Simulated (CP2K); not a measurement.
# Near-edge X-ray absorption of formaldoxime by TDDFT

Where do the core excitations of formaldoxime lie (O K and C K edges), and which settings decide that?

Program: CP2K 2026.2. Level of theory: linear-response TDDFT with core-valence separation, all-electron GAPW. Results are calculated unless marked as measured.

### 1. The structure

Bond lengths: C1–N2 1.290 Å, N2–O3 1.399 Å, C1–H4 1.101 Å, C1–H5 1.103 Å, O3–H6 0.976 Å. Angles: C1–N2–O3 108.7°, N2–C1–H4 120.0°, N2–C1–H5 123.0°, H4–C1–H5 117.1°, N2–O3–H6 102.3°.

### 2. Geometry

The start structure is a rough guess, built from the bonding pattern.

Input file run.inp:

```
&GLOBAL
  PROJECT mol
  RUN_TYPE GEO_OPT
  PRINT_LEVEL LOW
  PREFERRED_DIAG_LIBRARY SCALAPACK
&END GLOBAL
&MOTION
  &GEO_OPT
    OPTIMIZER BFGS
    MAX_ITER 60
    MAX_FORCE 6.0E-4
    MAX_DR 6.0E-3
    RMS_DR 3.0E-3
  &END GEO_OPT
&END MOTION
&FORCE_EVAL
  &DFT
    BASIS_SET_FILE_NAME BASIS_MOLOPT_UZH
    POTENTIAL_FILE_NAME POTENTIAL_UZH
    CHARGE 0
    &MGRID
      CUTOFF 320
      REL_CUTOFF 40
    &END MGRID
    &SCF
      EPS_SCF 1.0E-6
      MAX_SCF 60
    &END SCF
    &XC
      &XC_FUNCTIONAL PBE
      &END XC_FUNCTIONAL
    &END XC
  &END DFT
  &SUBSYS
    &CELL
      ABC 11 11 11
      PERIODIC XYZ
    &END CELL
    &TOPOLOGY
      &CENTER_COORDINATES
      &END CENTER_COORDINATES
    &END TOPOLOGY
    &COORD
      C    -0.861700   -0.133700    0.011800
      N     0.300000   -0.190900    0.570000
      O     1.251900    0.319400   -0.319700
      H    -1.750300   -0.490900    0.554400
      H    -1.020100    0.263300   -1.005200
      H     2.080200    0.232800    0.188700
    &END COORD
    &KIND C
      BASIS_SET TZV2P-MOLOPT-PBE-GTH-q4
      POTENTIAL GTH-PBE-q4
    &END KIND
    &KIND N
      BASIS_SET TZV2P-MOLOPT-PBE-GTH-q5
      POTENTIAL GTH-PBE-q5
    &END KIND
    &KIND O
      BASIS_SET TZV2P-MOLOPT-PBE-GTH-q6
      POTENTIAL GTH-PBE-q6
    &END KIND
    &KIND H
      BASIS_SET TZV2P-MOLOPT-PBE-GTH-q1
      POTENTIAL GTH-PBE-q1
    &END KIND
  &END SUBSYS
&END FORCE_EVAL
```

Started as:

```sh
$ OMP_NUM_THREADS=2 cp2k.psmp -i run.inp -o run.out
```

Numbers of over 12 decimals in the logs are rounded to 6 here.

Log:

```text
 [... set-up and first SCF ...]
    16 DIIS/Diag.  0.70E-07    0.8     0.00000017       -33.3743340418 -2.55E-12
  *** SCF run converged in    16 steps ***
  Electronic density on regular grids:        -18.0000000011       -0.0000000011
  Core density on regular grids:               17.9999999991       -0.0000000009
  Total charge density on r-space grids:       -0.0000000020
  Total charge density g-space grids:          -0.0000000020
  Overlap energy of the core charge distribution:               7.64342e-07
[...]
Total charge density on r-space grids:        0.0000000881
  Total charge density g-space grids:           0.0000000881
  Overlap energy of the core charge distribution:               9.94877e-07
  Self energy of the core charge distribution:                -83.939805
  Core Hamiltonian energy:                                     24.626240
  Hartree energy:                                              34.690027
  Exchange-correlation energy:                                 -8.752468
  Total energy:                                               -33.376006
 ENERGY| Total FORCE_EVAL ( QS ) energy [hartree]            -33.376006
```

It took 1.7 min on 2 threads of Arm Neoverse V1, shared host; peak memory 0.73 GiB.

The optimisation converged. Bond lengths (Å): C1–N2 1.279, N2–O3 1.416, C–H 1.090 to 1.095, O–H 0.973.

### 3. O K edge, PBEh(45%), aug-cc-pVTZ

One atom of each bonding pattern is excited: O3 (bonded to N and H).

Input file run.inp:

```
&GLOBAL
  PROJECT mol
  RUN_TYPE ENERGY
  PRINT_LEVEL LOW
  PREFERRED_DIAG_LIBRARY SCALAPACK
&END GLOBAL
&FORCE_EVAL
  &DFT
    BASIS_SET_FILE_NAME EMSL_BASIS_SETS
    POTENTIAL_FILE_NAME POTENTIAL
    AUTO_BASIS RI_XAS MEDIUM
    CHARGE 0
    &MGRID
      CUTOFF 300
      REL_CUTOFF 50
      NGRIDS 5
    &END MGRID
    &QS
      METHOD GAPW
    &END QS
    &POISSON
      PERIODIC NONE
      PSOLVER WAVELET
    &END POISSON
    &SCF
      SCF_GUESS ATOMIC
      EPS_SCF 1.0E-07
      MAX_SCF 60
    &END SCF
    &XC
      &XC_FUNCTIONAL
        &HYB_GGA_XC_PBEH
          _BETA 0.45
        &END HYB_GGA_XC_PBEH
      &END XC_FUNCTIONAL
      &HF
        FRACTION 0.45
        &MEMORY
          MAX_MEMORY 3600
        &END MEMORY
      &END HF
    &END XC
    &XAS_TDP
      &DONOR_STATES
        DEFINE_EXCITED BY_INDEX
        ATOM_LIST 3
        STATE_TYPES 1s
        N_SEARCH 3
        LOCALIZE
      &END DONOR_STATES
      TAMM_DANCOFF T
      N_EXCITED 30
      GRID O 150 200
      &KERNEL
        RI_REGION 3
        &XC_FUNCTIONAL
          &HYB_GGA_XC_PBEH
            _BETA 0.45
          &END HYB_GGA_XC_PBEH
        &END XC_FUNCTIONAL
        &EXACT_EXCHANGE
          FRACTION 0.45
        &END EXACT_EXCHANGE
      &END KERNEL
    &END XAS_TDP
    &LOCALIZE
    &END LOCALIZE
  &END DFT
  &SUBSYS
    &CELL
      ABC 12 12 12
      PERIODIC NONE
    &END CELL
    &TOPOLOGY
      &CENTER_COORDINATES
      &END CENTER_COORDINATES
    &END TOPOLOGY
    &COORD
      C    -0.880377   -0.115851   -0.017470
      N     0.266107   -0.170670    0.547500
      O     1.287140    0.295177   -0.316119
      H    -1.722380   -0.462047    0.581119
      H    -1.028963    0.251140   -1.038225
      H     2.078473    0.202251    0.243195
    &END COORD
    &KIND C
      BASIS_SET aug-cc-pVTZ
      POTENTIAL ALL
    &END KIND
    &KIND N
      BASIS_SET aug-cc-pVTZ
      POTENTIAL ALL
    &END KIND
    &KIND O
      BASIS_SET aug-cc-pVTZ
      POTENTIAL ALL
    &END KIND
    &KIND H
      BASIS_SET aug-cc-pVTZ
      POTENTIAL ALL
    &END KIND
  &END SUBSYS
&END FORCE_EVAL
```

Log:

```text
[banner, memory and clock lines left out]
 [... set-up lines ...]
 [... banner ...]
 TOTAL NUMBERS AND MAXIMUM NUMBERS
  Total number of            - Atomic kinds:                                   4
                             - Atoms:                                          6
                             - Shell sets:                                    66
                             - Shells:                                        69
                             - Primitive Cartesian functions:                 99
                             - Cartesian basis functions:                    240
                             - Spherical basis functions:                    207
  Maximum angular momentum of the orbital basis functions:                     3
 SCF PARAMETERS         Density guess:                                    ATOMIC
                        max_scf:                                              60
                        max_scf_history:                                       0
                        max_diis:                                              4
                        eps_scf:                                        1.00E-07
                        eps_scf_history:                                0.00E+00
                        eps_diis:                                       1.00E-01
                        eps_eigval:                                     1.00E-05
                        level_shift [a.u.]:                             0.000000
                        Mixing method:                           DIRECT_P_MIXING
                        No outer SCF
 Extrapolation method: initial_guess
 Number of electrons:                                                         24
 Number of occupied orbitals:                                                 12
 Number of molecular orbitals:                                                12
 Number of orbital functions:                                                207
 Number of independent orbital functions:                                    207
 SCF WAVEFUNCTION OPTIMIZATION
  Step     Update method      Time    Convergence         Total energy    Change
     1 P_Mix/Diag. 0.40E+00   19.8     0.21738392      -170.1197947603 -1.70E+02
     2 P_Mix/Diag. 0.40E+00    2.9     0.12957113      -169.8552882614  2.65E-01
     3 P_Mix/Diag. 0.40E+00    2.9     0.09185152      -169.7535259760  1.02E-01
     4 DIIS/Diag.  0.14E-01    2.9     0.06683107      -169.7144669400  3.91E-02
     5 DIIS/Diag.  0.91E-02    2.9     0.00793057      -169.6886419677  2.58E-02
     6 DIIS/Diag.  0.27E-01    2.9     0.00840367      -169.6873094214  1.33E-03
     7 DIIS/Diag.  0.96E-02    2.9     0.00471871      -169.6886927819 -1.38E-03
     8 DIIS/Diag.  0.76E-03    2.9     0.00043804      -169.6888682059 -1.75E-04
     9 DIIS/Diag.  0.81E-04    2.9     0.00001973      -169.6888692103 -1.00E-06
    10 DIIS/Diag.  0.45E-04    3.0     0.00000883      -169.6888692199 -9.57E-09
    11 DIIS/Diag.  0.43E-04    2.9     0.00000484      -169.6888692205 -6.23E-10
    12 DIIS/Diag.  0.60E-05    2.9     0.00000182      -169.6888692209 -3.93E-10
    13 DIIS/Diag.  0.16E-05    2.9     0.00000052      -169.6888692209 -3.52E-11
    14 DIIS/Diag.  0.21E-05    2.9     0.00000030      -169.6888692209  3.13E-13
    15 DIIS/Diag.  0.15E-06    2.9     0.00000004      -169.6888692209 -1.68E-12
  *** SCF run converged in    15 steps ***
  Electronic density on regular grids:        -18.1651111461        5.8348888539
  Core density on regular grids:               24.0000000000       -0.0000000000
  Hard and soft densities (Lebedev):         -120.9417519501     -115.1068642013
  Total Rho_soft + Rho1_hard - Rho1_soft      -23.9999988949
  Total charge density (r-space):               0.0000011051
  Total Rho_soft + Rho0_soft (g-space):         0.0000010054
  Overlap energy of the core charge distribution:               3.35022e-06
  Self energy of the core charge distribution:               -154.053865
  Core Hamiltonian energy:                                    -19.882161
  Hartree energy:                                              50.214812
  Exchange-correlation energy:                                 -5.166831
  Hartree-Fock Exchange energy:                                -9.431257
  GAPW| Exc from hard and soft atomic rho1:                    -7.147494
  GAPW| local Eh = 1 center integrals:                        -24.222076
  Total energy:                                              -169.688869
  !===========================================================================!
  !                              XAS TDP                                      !
  !    Starting TDDFPT driven X-rays absorption spectroscopy calculations     !
  !===========================================================================!
  # Create and initialize the XAS_TDP environment
 LOCALIZE| The spread relative to a set of orbitals is computed
 LOCALIZE| Orbitals to be localized: Those with index between          1 and        3
 LOCALIZE| Spread defined by the Berry phase operator
 LOCALIZE| Optimal unitary transformation generated by Jacobi algorithm
  XAS_TDP| Reference calculation: Restricted Closed-Shell Kohn-Sham
  XAS_TDP| Tamm-Dancoff Approximation (TDA): On
  XAS_TDP| Transition Dipole Representation: VELOCITY
  XAS_TDP| EPS_PGF_XAS: 1.0E-05 (= EPS_PGF_ORB)
  XAS_TDP| EPS_FILTER: 1.0E-10
  XAS_TDP| Radial Grid(s) Info: Kind,  na,  nr
                                   O, 150, 200
  XAS_TDP| RI Region's Radius:  3.00 Ang
  XAS_TDP| XC Kernel Functional(s) used for the kernel:
 [... set-up lines ...]
  XAS_TDP| Exact Exchange Kernel: Yes
  EXACT_EXCHANGE| Scale: 0.450
  EXACT_EXCHANGE| Potential : Coulomb
  EXACT_EXCHANGE| EPS_SCREENING: 1.0E-08
  XAS_TDP| Overlap matrix occupation:  1.00
  # Localizing core orbitals for better identification
    Spread Functional     sum_in -w_i ln(|z_in|^2)    sum_in w_i(1-|z_in|^2)
                          sum_in w_i(1-|z_in|^2)/n
    Initial Spread (Berry) :                 0.2230675737        0.2228422692
                                             0.0742807564
    Localization by iterative Jacobi rotation
    Localization  for spin   1 converged in      1 iterations
    Spread Functional     sum_in -w_i ln(|z_in|^2)    sum_in w_i(1-|z_in|^2)
                          sum_in w_i(1-|z_in|^2)/n
    Total Spread (Berry) :                   0.2230673652        0.2228420612
                                             0.0742806871
  # Diagonalize localized MOs wrt the KS matrix in the subspace of each excited
    atom for better donor state identification.
  # Assign the relevant subset of the    3  lowest energy MOs to excited atoms
                    Associated    Associated        Distance to   MO spread (Ang^2)
  Spin  MO index    atom index     atom kind    MO center (Ang)   -w_i ln(|z_ij|^2)
     1         1             3             O          1.597E-04           1.499E-02
  # Integrating the xc kernel on the atomic grids ...
      Excited atom, natoms in RI_REGION:
                 3                    5
  # Computing the RI 3-center Coulomb integrals ...
  # Computing the RI 3-center Exchange integrals for batch    1(/   1) of 1 atoms of kind: O
  # Start of calculations for donor state of type 1s for atom   3 of kind O
    The following localized MO(s) have been associated with the donor state(s)
    based on the overlap with the components of a minimal STO basis:
                                             Spin   MO index     overlap(sum)
                                                1          1          0.99850
    The next best overlap for spin 1 is 0.00000 for MO with index    1
    Mulliken population analysis retricted to the associated MO(s) yields:
                                                  Spin  MO index     charge
                                                     1         1      0.999
    Calculations done:
    First singlet XAS excitation energy (eV):                530.628285
  !===========================================================================!
  !     End of TDDFPT driven X-rays absorption spectroscopy calculations      !
  !===========================================================================!
 ENERGY| Total FORCE_EVAL ( QS ) energy [hartree]           -169.688869
```

The job ended after 69 s (2 threads; peak memory 2.3 GiB; 2 min of CPU time).

207 basis functions. The leading line of an atom is its first one with 35 % of the strongest within 2.5 eV of its lowest line over the strength cut. The first lines with a strength over 0.0015, states within 0.01 eV together:

| atom | energy (eV) | states | strength, one atom |
| --- | --- | --- | --- |
| O3 (bonded to N and H) | 530.63 | 1 | 0.0092 |
|  | 530.68 | 1 | 0.0373 |
|  | 531.03 | 1 | 0.0359 |
|  | 532.82 | 1 | 0.0043 |
|  | 533.81 | 1 | 0.0056 |
|  | 533.90 | 1 | 0.0075 |
|  | 534.60 | 1 | 0.0039 |

On this uncorrected scale the thresholds (GW2X ionisation energy less its shift, from the run below) lie at O3 534.0 eV; lines above them are discretised continuum.

Broadened with Gaussians of full width 0.5 eV, alike atoms added (oscillator strength per eV; rows of zeros left out):

| E (eV) | sum |
| --- | --- |
| 530.00 | 0.001 |
| 530.25 | 0.013 |
| 530.50 | 0.066 |
| 530.75 | 0.109 |
| 531.00 | 0.093 |
| 531.25 | 0.042 |
| 531.50 | 0.006 |
| 532.50 | 0.003 |
| 532.75 | 0.008 |
| 533.00 | 0.006 |
| 533.25 | 0.003 |
| 533.50 | 0.007 |
| 533.75 | 0.021 |
| 534.00 | 0.020 |
| 534.25 | 0.007 |
| 534.50 | 0.007 |
| 534.75 | 0.007 |
| 535.00 | 0.007 |
| 535.25 | 0.008 |
| 535.50 | 0.007 |
| 535.75 | 0.004 |
| 536.00 | 0.002 |
| 536.25 | 0.004 |
| 536.50 | 0.005 |
| 536.75 | 0.002 |
| 537.50 | 0.002 |
| 537.75 | 0.008 |
| 538.00 | 0.009 |
| 538.25 | 0.003 |
| 538.50 | 0.001 |
| 538.75 | 0.004 |
| 539.00 | 0.012 |
| 539.25 | 0.014 |
| 539.50 | 0.011 |
| 539.75 | 0.006 |
| 540.00 | 0.001 |
| 540.25 | 0.001 |
| 540.50 | 0.003 |
| 540.75 | 0.004 |
| 541.00 | 0.003 |
| 541.25 | 0.006 |
| 541.50 | 0.017 |

### 4. GW2X correction, O K edge

Changed: GW2X switched on. The orbitals of the earlier run with this functional and basis are copied in, so most of the SCF is skipped.

run.inp, as its differences from that of step 3:

```diff
@@ -25,3 +25,3 @@
     &SCF
-      SCF_GUESS ATOMIC
+      SCF_GUESS RESTART
       EPS_SCF 1.0E-07
@@ -64,2 +64,4 @@
       &END KERNEL
+      &GW2X
+      &END GW2X
     &END XAS_TDP
```

Log:

```text
 [... SCF ...]
 Total energy:                                              -169.688869
 [...]
  # Start of calculations for donor state of type 1s for atom   3 of kind O
    The following localized MO(s) have been associated with the donor state(s)
    based on the overlap with the components of a minimal STO basis:
                                             Spin   MO index     overlap(sum)
                                                1          1          0.99850
    The next best overlap for spin 1 is 0.00000 for MO with index    1
    Mulliken population analysis retricted to the associated MO(s) yields:
                                                  Spin  MO index     charge
                                                     1         1      0.999
    - GW2X correction for donor MO with spin  1 and MO index    1:
                             iteration                convergence (eV)
                                     1                       17.856881
                                     2                        5.074411
                                     3                        0.134450
                                     4                        0.000076
      Final GW2X shift for this donor MO (eV):   3.432527
    Calculations done:
    First singlet XAS excitation energy (eV):                534.060807
    Ionization potentials for XPS (GW2X):                    537.398513
  !===========================================================================!
  !     End of TDDFPT driven X-rays absorption spectroscopy calculations      !
  !===========================================================================!
 ENERGY| Total FORCE_EVAL ( QS ) energy [hartree]           -168.901636
```

Wall time 30 s (2 threads); peak memory 2.5 GiB; 51 s of CPU time.

The closing ENERGY line (-168.902 Ha) differs from the SCF total energy (-169.689 Ha); it is printed after the GW2X step and isn't used here.

Against PBEh(45%) in aug-cc-pVTZ, the leading line moves by +3.43 eV, to 534.11 eV.

| atom | GW2X shift (eV) | core ionisation energy (eV) | leading line (eV) | term value (eV) |
| --- | --- | --- | --- | --- |
| O3 | 3.43 | 537.40 | 534.11 | 3.29 |

### 5. C K edge, PBEh(45%), aug-cc-pVTZ

One atom of each bonding pattern is excited: C1 (bonded to N and 2 H).

run.inp, as its differences from that of step 4:

```diff
@@ -45,3 +45,3 @@
         DEFINE_EXCITED BY_INDEX
-        ATOM_LIST 3
+        ATOM_LIST 1
         STATE_TYPES 1s
@@ -52,3 +52,3 @@
       N_EXCITED 30
-      GRID O 150 200
+      GRID C 150 200
       &KERNEL
@@ -64,4 +64,2 @@
       &END KERNEL
-      &GW2X
-      &END GW2X
     &END XAS_TDP
```

Log:

```text
 [... SCF ...]
 Total energy:                                              -169.688869
 [...]
  # Start of calculations for donor state of type 1s for atom   1 of kind C
    The following localized MO(s) have been associated with the donor state(s)
    based on the overlap with the components of a minimal STO basis:
                                             Spin   MO index     overlap(sum)
                                                1          3          1.00705
    The next best overlap for spin 1 is 0.00000 for MO with index    1
    Mulliken population analysis retricted to the associated MO(s) yields:
                                                  Spin  MO index     charge
                                                     1         3      1.008
    Calculations done:
    First singlet XAS excitation energy (eV):                280.820526
  !===========================================================================!
  !     End of TDDFPT driven X-rays absorption spectroscopy calculations      !
  !===========================================================================!
 ENERGY| Total FORCE_EVAL ( QS ) energy [hartree]           -169.688869
```

The job ended after 29 s (2 threads; peak memory 2.3 GiB; 48 s of CPU time).

207 basis functions. The leading line of an atom is its first one with 35 % of the strongest within 2.5 eV of its lowest line over the strength cut. The first lines with a strength over 0.0015, states within 0.01 eV together:

| atom | energy (eV) | states | strength, one atom |
| --- | --- | --- | --- |
| C1 (bonded to N and 2 H) | 280.82 | 1 | 0.0546 |
|  | 284.74 | 1 | 0.0080 |
|  | 285.19 | 1 | 0.0199 |
|  | 285.72 | 1 | 0.0051 |
|  | 286.19 | 1 | 0.0021 |
|  | 286.28 | 1 | 0.0083 |
|  | 286.99 | 1 | 0.0024 |

On this uncorrected scale the thresholds (GW2X ionisation energy less its shift, from the run below) lie at C1 286.8 eV; lines above them are discretised continuum.

Broadened with Gaussians of full width 0.5 eV, alike atoms added (oscillator strength per eV; rows of zeros left out):

| E (eV) | sum |
| --- | --- |
| 280.25 | 0.003 |
| 280.50 | 0.033 |
| 280.75 | 0.096 |
| 281.00 | 0.072 |
| 281.25 | 0.014 |
| 281.50 | 0.001 |
| 284.25 | 0.001 |
| 284.50 | 0.008 |
| 284.75 | 0.019 |
| 285.00 | 0.032 |
| 285.25 | 0.038 |
| 285.50 | 0.019 |
| 285.75 | 0.012 |
| 286.00 | 0.013 |
| 286.25 | 0.020 |
| 286.50 | 0.011 |
| 286.75 | 0.008 |
| 287.00 | 0.017 |
| 287.25 | 0.012 |
| 287.50 | 0.007 |
| 287.75 | 0.012 |
| 288.00 | 0.009 |
| 288.25 | 0.004 |
| 288.50 | 0.002 |
| 288.75 | 0.002 |
| 289.00 | 0.002 |
| 289.25 | 0.005 |
| 289.50 | 0.004 |
| 289.75 | 0.002 |
| 290.00 | 0.001 |
| 290.25 | 0.001 |
| 290.50 | 0.004 |
| 290.75 | 0.012 |
| 291.00 | 0.041 |
| 291.25 | 0.051 |
| 291.50 | 0.019 |
| 291.75 | 0.003 |
| 292.00 | 0.002 |
| 292.25 | 0.006 |
| 292.50 | 0.021 |
| 292.75 | 0.023 |
| 293.00 | 0.012 |
| 293.25 | 0.012 |
| 293.50 | 0.019 |
| 293.75 | 0.031 |
| 294.00 | 0.027 |

(Continued in part 2 of 3.)

[Banner, clock and machine lines of the logs are left out without a mark of their own.]

[Logs are printed without paths, hosts, clocks, repeated set-up lines and the standing remarks that a program may print on its own settings, such as how far it seeks lower states.]

[Hosts, paths, dates, database ids (printed as entryN), source tags and the programs' standing remarks are cut or masked in the printed files.]
